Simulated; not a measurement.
# How the conductance of TaC/SiC/TaC changes with thickness

Aim: the conductance of TaC/SiC/TaC junctions as the barrier thickens. Both electrodes are TaC rock salt(111); the barrier is SiC zinc blende(111) (whole bilayers). In the first transport cell, after relaxation, the nearest pair of electrode and barrier is C–C at 3.03 Å, at a slant, too long for a bond, at the lower face and C–Si at 1.86 Å, along the normal, at the upper one. A gap without bonds adds to the barrier. All share a net of side 3.168 Å, which strains the lower electrode by +0.0 % and the barrier by +2.3 %, against typed lattice constants near PBE's. The first steps treat the bulk electrodes alone.

Method: PBE DFT, plane waves, PAW files, in the first sound run; inputs show where later runs differ.

## 1. The starting structure

Symmetry: Fm-3m, No. 225, cubic system. The conventional cell has a = 4.480 Å, b = 4.480 Å, c = 4.480 Å, α = 90.00°, β = 90.00°, γ = 90.00°. Nearest to Ta lie 6 C at 2.24 Å. Nearest to C lie 6 Ta at 2.24 Å. Farther neighbours are not listed.

## 2. Layer spacing of the electrode

The electrode is held to the junction's net and relaxed along the normal; its spacing is used for the ideal lead layers.

The input, input.yaml:

```yaml
crystal:
  lattice:
    - [3.168, 0.0, 0.0]
    - [-1.584, 2.7435684792, 0.0]
    - [0.0, 0.0, 7.7593104968]
  atoms:
    - { symbol: Ta, position: [0.0, 0.0, 0.0] }
    - { symbol: C, position: [0.3333333333, 0.6666666667, 0.1666666667] }
    - { symbol: Ta, position: [0.6666666667, 0.3333333333, 0.3333333333] }
    - { symbol: C, position: [0.0, 0.0, 0.5] }
    - { symbol: Ta, position: [0.3333333333, 0.6666666667, 0.6666666667] }
    - { symbol: C, position: [0.6666666667, 0.3333333333, 0.8333333333] }
kpoints:
  mp_grid: { grid: [12, 12, 4] }
scf:
  occupations: { method: fermi_dirac, width: 0.1 }
  max_iter: 150
hamiltonian:
  xc: pbe
relax:
  f_tol: 0.01
  max_steps: 40
  cell: { fix: [a, b, angles] }
```

The run is started by

```bash
$ dft run input.yaml --threads 4 --pin off --max-ram 12288MiB --backend cpu --events-out ev --progress --plain --runs-dir out
```

Numbers of over 12 decimals in the logs are rounded to 6 here.

What it wrote:

```text
Engine: dft, aarch64-unknown-linux-gnu
Pseudopotentials: kind: paw
Pseudopotential: Ta, paw, valence charge 13, recommended cutoff 420 eV (normal), Ta.paw
Pseudopotential: C, paw, valence charge 4, recommended cutoff 420 eV (normal), C.paw
Functional definition: PBE
  parameter kappa = 0.804
  parameter beta = 0.066725
  exchange = pbe_x(kappa = kappa, mu = beta*pi^2/3)
  correlation = pbe_c(beta = beta)
Crystal: 6 atoms, lattice volume = 67.441 Å³
Basis set: ecut = 420 eV, 1333 PW (Γ), exchange–correlation on 48×48×108 points (8 copies of the dense FFT grid, shifted against one another)
Bands: 32, of which v1, the nominal top of the filled ones, is band 26 counted from 1 (25 counted from 0)
Symmetry: 36 space group operations
Space group: R-3m (ITA 166), of the structure as read, at distance tolerance 4.1e-5 Å
k-points: 69 of 576
Non-local potential: Ta, projectors of the file, l = 0: 3, l = 1: 2, l = 2: 2, l = 3: 1
Non-local potential: C, projectors of the file, l = 0: 2, l = 1: 2, l = 2: 1
PAW form: soft (Blöchl's): semilocal exchange-correlation on the pseudo side does not see the compensation charge
PAW one-centre angular grid: Ta, 590 points (default); XC on 64 Gauss nodes
PAW one-centre angular grid: C, 110 points (default); XC on 64 Gauss nodes
Initial density: superposition of atomic densities (neutral atoms: chi_scale 0, normalization atom), corrected by the library's trained network
Initial wavefunctions: pseudopotential atomic-orbital guess
Functional: x = pbe(κ = 0.804, μ = 0.219515), c = pbe(β = 0.066725)
SCF iter   1: F=—  HF=-30553.193183 eV  |F-HF|=—  |Δ(HF+E_count)|=         —  Δρ=1.99e-3  dr2=2.23e-3  ethr=1.77e-3  ⟨swp⟩=5.3  Hψ=9026  notcnv=0
preconditioner: auto → Kerker (q_TF=auto, 2.604 Å⁻¹)  [metal: Δε(μ)=0.033 eV  Ē_g=8.304 eV  σ=0.100 eV  W_gap=0.08  n_scr=24 (ndim 8)  ℏωp=23.5 eV  f_vac=0.000  D(μ)=1.72/eV (n_scr^D=4)]
SCF iter   2: F=—  HF=-30553.192793 eV  |F-HF|=—  |Δ(HF+E_count)|=   3.90e-4  Δρ=1.01e-3  dr2=3.52e-4  ethr=4.37e-6  ⟨swp⟩=2.0  Hψ=4427  notcnv=0
SCF iter   3: F=—  HF=-30553.193026 eV  |F-HF|=—  |Δ(HF+E_count)|=   2.33e-4  Δρ=3.22e-4  dr2=3.18e-5  ethr=6.89e-7  ⟨swp⟩=2.0  Hψ=3083  notcnv=0
SCF iter   4: F=—  HF=-30553.193094 eV  |F-HF|=—  |Δ(HF+E_count)|=   6.74e-5  Δρ=5.53e-5  dr2=2.02e-6  ethr=6.24e-8  ⟨swp⟩=2.0  Hψ=2907  notcnv=0
iter 5 did not close the SCF: its close was put off for the readings that it lacked (scf_convergence_deferred on its scf_iter line)
SCF iter   5: F=-30553.193094 eV  HF=-30553.193094 eV  |F-HF|=3.00e-8  |Δ(HF+E_count)|=   1.32e-7  Δρ=1.55e-5  dr2=9.58e-8  ethr=3.96e-9  ⟨swp⟩=2.0  Hψ=3111  notcnv=0
SCF iter   6: F=-30553.193094 eV  HF=-30553.193094 eV  |F-HF|=3.18e-9  |Δ(HF+E_count)|=   4.88e-9  Δρ=3.73e-6  dr2=5.98e-9  ethr=1.88e-10  ⟨swp⟩=2.4  Hψ=6958  notcnv=0
SCF 1 converged in 6 iterations: F = -30553.193094 eV  dr2 = 5.98e-9
  greatest PAW one-centre occupation: 0.999 electrons in one spin orbital (limit 2), on the Ta atom at site 4 (counted from 0), in its partial waves of l = 0
relax step   1: F+E_penalty+E_count = -30553.19309391 eV  Δ(F+E_penalty+E_count) = +0.000e0 eV  max|allowed force component| = 8.630e-27 eV/Å  Δτ_max = 0.0000 Å  P = -0.924 GPa  Ω = 67.441 Å³  fix = [a, b, alpha, beta, gamma]  reactions: a -0.904, b -0.904 GPa  (6 SCF iters, dr2 threshold 1.00e-7 eV, accepted)
Crystal: 6 atoms, lattice volume = 67.197 Å³
Basis set: ecut = 420 eV, 1297 PW (Γ), exchange–correlation on 48×48×108 points (8 copies of the dense FFT grid, shifted against one another)
Initial density: handed on by an earlier stage of this run
Initial wavefunctions: those handed on with the density
iter 1 solved again at ethr=8.81e-7 eV; its pass at ethr=3.10e-3 eV (dr2=4.49e-4 eV) is discarded
SCF iter   1: F=—  HF=-30553.193496 eV  |F-HF|=—  |Δ(HF+E_count)|=         —  Δρ=7.38e-4  dr2=4.24e-4  ethr=8.81e-7  ⟨swp⟩=2.5  Hψ=11176  notcnv=0
preconditioner: auto → Kerker (q_TF=auto, 2.606 Å⁻¹)  [metal: Δε(μ)=0.022 eV  Ē_g=8.320 eV  σ=0.100 eV  W_gap=0.05  n_scr=24 (ndim 8)  ℏωp=23.5 eV  f_vac=0.000  D(μ)=1.70/eV (n_scr^D=4)]
SCF iter   2: F=—  HF=-30553.193445 eV  |F-HF|=—  |Δ(HF+E_count)|=   5.15e-5  Δρ=2.23e-4  dr2=3.21e-5  ethr=8.32e-7  ⟨swp⟩=2.0  Hψ=3087  notcnv=0
SCF iter   3: F=—  HF=-30553.193438 eV  |F-HF|=—  |Δ(HF+E_count)|=   7.12e-6  Δρ=7.98e-5  dr2=3.69e-6  ethr=6.29e-8  ⟨swp⟩=2.0  Hψ=3081  notcnv=0
SCF iter   4: F=-30553.193437 eV  HF=-30553.193437 eV  |F-HF|=3.87e-9  |Δ(HF+E_count)|=   9.42e-7  Δρ=1.11e-5  dr2=6.19e-8  ethr=1.18e-9  ⟨swp⟩=5.0  Hψ=8097  notcnv=0
SCF 2 converged in 4 iterations: F = -30553.193437 eV  dr2 = 6.19e-8
relax step   2: F+E_penalty+E_count = -30553.19343658 eV  Δ(F+E_penalty+E_count) = -3.427e-4 eV  max|allowed force component| = 6.255e-27 eV/Å  Δτ_max = 0.0000 Å  P = +0.254 GPa  Ω = 67.197 Å³  energy of the carried Pulay correction = +4.521e-4 eV  fix = [a, b, alpha, beta, gamma]  (4 SCF iters, dr2 threshold 6.00e-7 eV, rejected (line search))
Crystal: 6 atoms, lattice volume = 67.328 Å³
iter 1 solved again at ethr=2.54e-7 eV; its pass at ethr=3.10e-3 eV (dr2=1.29e-4 eV) is discarded
SCF iter   1: F=—  HF=-30553.193628 eV  |F-HF|=—  |Δ(HF+E_count)|=         —  Δρ=3.98e-4  dr2=1.23e-4  ethr=2.54e-7  ⟨swp⟩=2.6  Hψ=11092  notcnv=0
preconditioner: auto → Kerker (q_TF=auto, 2.605 Å⁻¹)  [metal: Δε(μ)=0.022 eV  Ē_g=8.302 eV  σ=0.100 eV  W_gap=0.06  n_scr=24 (ndim 8)  ℏωp=23.5 eV  f_vac=0.000  D(μ)=1.71/eV (n_scr^D=4)]
SCF iter   2: F=—  HF=-30553.193600 eV  |F-HF|=—  |Δ(HF+E_count)|=   2.82e-5  Δρ=1.18e-4  dr2=8.74e-6  ethr=2.41e-7  ⟨swp⟩=2.0  Hψ=3089  notcnv=0
SCF iter   3: F=—  HF=-30553.193646 eV  |F-HF|=—  |Δ(HF+E_count)|=   4.58e-5  Δρ=4.12e-5  dr2=9.40e-7  ethr=1.71e-8  ⟨swp⟩=2.0  Hψ=3091  notcnv=0
SCF iter   4: F=—  HF=-30553.193646 eV  |F-HF|=—  |Δ(HF+E_count)|=   3.24e-7  Δρ=5.56e-6  dr2=1.58e-8  ethr=1.84e-9  ⟨swp⟩=3.0  Hψ=4176  notcnv=0
SCF iter   5: F=—  HF=-30553.193646 eV  |F-HF|=—  |Δ(HF+E_count)|=  4.04e-10  Δρ=1.04e-6  dr2=5.89e-10  ethr=3.09e-11  ⟨swp⟩=2.6  Hψ=3149  notcnv=0
SCF iter   6: F=-30553.193646 eV  HF=-30553.193646 eV  |F-HF|=1.46e-11  |Δ(HF+E_count)|=  3.64e-12  Δρ=2.07e-7  dr2=2.22e-11  ethr=1.00e-12  ⟨swp⟩=5.0  Hψ=7562  notcnv=0
SCF 3 converged in 6 iterations: F = -30553.193646 eV  dr2 = 2.22e-11
relax step   3: F+E_penalty+E_count = -30553.19364589 eV  Δ(F+E_penalty+E_count) = -5.520e-4 eV  max|allowed force component| = 1.695e-27 eV/Å  Δτ_max = 0.0000 Å  P = -0.380 GPa  Ω = 67.328 Å³  energy of the carried Pulay correction = +2.096e-4 eV  fix = [a, b, alpha, beta, gamma]  reactions: a -0.568, b -0.568 GPa  (6 SCF iters, accepted)
Initial wavefunctions: pseudopotential atomic-orbital guess (no wavefunctions were taken with the density)
iter 1 solved again at ethr=3.00e-8 eV; its pass at ethr=3.10e-3 eV (dr2=1.53e-5 eV) is discarded
SCF iter   1: F=—  HF=-30553.193441 eV  |F-HF|=—  |Δ(HF+E_count)|=         —  Δρ=6.78e-6  dr2=4.27e-9  ethr=3.00e-8  ⟨swp⟩=3.6  Hψ=15388  notcnv=0
preconditioner: auto → Kerker (q_TF=auto, 2.605 Å⁻¹)  [metal: Δε(μ)=0.015 eV  Ē_g=8.305 eV  σ=0.100 eV  W_gap=0.04  n_scr=24 (ndim 8)  ℏωp=23.5 eV  f_vac=0.000  D(μ)=1.71/eV (n_scr^D=4)]
SCF iter   2: F=—  HF=-30553.193489 eV  |F-HF|=—  |Δ(HF+E_count)|=   4.82e-5  Δρ=3.70e-6  dr2=1.13e-9  ethr=8.38e-12  ⟨swp⟩=3.0  Hψ=4583  notcnv=0
SCF iter   3: F=-30553.193489 eV  HF=-30553.193489 eV  |F-HF|=4.37e-11  |Δ(HF+E_count)|=   3.34e-9  Δρ=3.38e-7  dr2=1.84e-11  ethr=1.00e-12  ⟨swp⟩=3.0  Hψ=9030  notcnv=0
SCF 4 converged in 3 iterations: F = -30553.193489 eV  dr2 = 1.84e-11
relax step   4: F+E_penalty+E_count = -30553.19348885 eV  Δ(F+E_penalty+E_count) = +1.570e-4 eV  max|allowed force component| = 3.871e-27 eV/Å  Δτ_max = 0.0000 Å  P = -0.384 GPa  Ω = 67.328 Å³  fix = [a, b, alpha, beta, gamma]  reactions: a -0.570, b -0.570 GPa  stress off target by 1.13e-2 GPa on what of the cell is left free  SCF on the basis re-selected at this cell (its energy is not comparable with the rows above)  (3 SCF iters)
basis re-selected at this cell: Δ(F+E_penalty+E_count) = +1.570e-4 eV, ΔP = -0.004 GPa vs the last step (what re-selecting the basis moved, of the pressure what is left beyond the Pulay correction that the steps carried, after the strain that the cell walked since its last selection, with what the two solves' SCF thresholds leave and, on support functions, any second-order correction that the steps lacked; it is no m [...]
SCF converged after 3 iterations
Free energy (F): -30553.193489 eV
Harris-Foulkes:  -30553.193489 eV  (|F-HF|=4.37e-11)
Internal energy: -30553.135691 eV  (E = F + TS)
E sigma→0 (E₀):  -30553.164590 eV
Entropy (-TS):   -0.057798 eV (-9.633 meV/atom)
Fermi energy:    19.701019 eV
--- Per-component energies (eV) ---
  E_band       = -208.453068
  E_kinetic    = 1368.247182
  E_local      = -1685.486463  (includes V_loc(G=0)·N_el)
  E_nonlocal   = 122.343643
  E_hartree    = 571.084323
  E_xc         = -803.572801
  E_vxc        = -796.271554  (∫ρ·V_xc dr)
  E_paw        = -25487.412589  (= ΣΔE_a)
  E_vpaw       = -359.454929  (= ΣTr[D̂ρ^β])
  E_aug_tail   = 0.000525  (compensation charges beyond the density's cutoff)
  E_ewald      = -4638.339512
  E_smearing   = -0.057798  (= −TS)
  E_closure    = 0.000000  (closes the sum)
  Σ components = -30553.193489   (vs F -30553.193489, Δ=0.00e0)
--- Forces (eV/Å), atoms counted from 1 ---
  atom   1  Ta    -0.00000000     0.00000000     0.00000000
  atom   2  C      0.00000000     0.00000000     0.00000000
  atom   3  Ta     0.00000000    -0.00000000     0.00000000
  atom   4  C      0.00000000    -0.00000000     0.00000000
  atom   5  Ta    -0.00000000     0.00000000     0.00000000
  atom   6  C     -0.00000000     0.00000000     0.00000000
  max |Σ_I F_I| component: 2.19e-27 eV/Å
--- Stress (GPa, compression-positive) ---
       -0.569633       0.000000       0.000000
       -0.000000      -0.569633      -0.000000
        0.000000      -0.000000      -0.011319
  P = ⅓ Tr σ = -0.3835 GPa (-3.835 kbar)
--- Relaxed structure (3 steps of the walk, 2 accepted, 1 SCFs on fresh bases) ---
  F+E_penalty+E_count = -30553.19348885 eV   max|allowed force component| = 3.871e-27 eV/Å   (the final SCF, on the basis selected at the relaxed cell)
  cell:  # Å, volume = 67.3277 Å³
    - [3.168000, 0, 0]
    - [-1.584000, 2.743568, 0]
    - [0, 0, 7.746271]
  atoms:
    - { symbol: Ta, position: [0, 0, 0] }
    - { symbol: C, position: [0.333333, 0.666667, 0.166667] }
    - { symbol: Ta, position: [0.666667, 0.333333, 0.333333] }
    - { symbol: C, position: [0, 0, 0.500000] }
    - { symbol: Ta, position: [0.333333, 0.666667, 0.666667] }
    - { symbol: C, position: [0.666667, 0.333333, 0.833333] }
```

Wall time 5.3 s (4 threads of Arm Neoverse V2, shared host); peak memory 0.45 GiB; 20 s of CPU time.

Relaxation path:

```
step  energy less that of the first step (eV)  largest force component (eV/Å)  pressure (GPa)  volume (Å³)
   1                                   0.0000                          0.0000           -0.92        67.44
   2                                  -0.0003                          0.0000            0.25        67.20
   3                                  -0.0006                          0.0000           -0.38        67.33
  4*                                  -0.0004                          0.0000           -0.38        67.33
```

Relaxation steps marked * repeat the geometry before them on a plane-wave basis chosen anew for their cell, so energy and pressure can jump there. Relaxation step 2 was tried and not accepted.

Forces are held to the 36 operations that the run works with; a distortion that breaks them can't arise in this run.

```
     cell as run  before  after  change
           a (Å)   3.168  3.168  +0.0 %
           b (Å)   3.168  3.168  +0.0 %
           c (Å)   7.759  7.746  -0.2 %
volume (Å³/atom)   11.24  11.22  -0.2 %
```

Final coordinates:

```xyz
6
Lattice="3.1680 0.0000 0.0000 -1.5840 2.7436 0.0000 0.0000 0.0000 7.7463" Properties=species:S:1:pos:R:3 pbc="T T T"
Ta    0.0000    0.0000    0.0000
C     0.0000    1.8290    1.2910
Ta    1.5840    0.9145    2.5821
C     0.0000    0.0000    3.8731
Ta    0.0000    1.8290    5.1642
C     1.5840    0.9145    6.4552
```

This step gave:

| Property | Result |
| --- | --- |
| free energy | -30553.1935 eV |
| Fermi energy | 19.70 eV |
| pressure | -0.3835 GPa |

(Part 1 of 7 ends here.)

[Logs are printed without paths, hosts, clocks, repeated set-up lines and the standing remarks that a program may print on its own settings, such as how far it seeks lower states.]

[Hosts, paths, dates, database ids (printed as entryN), source tags and the programs' standing remarks are cut or masked in the printed files.]
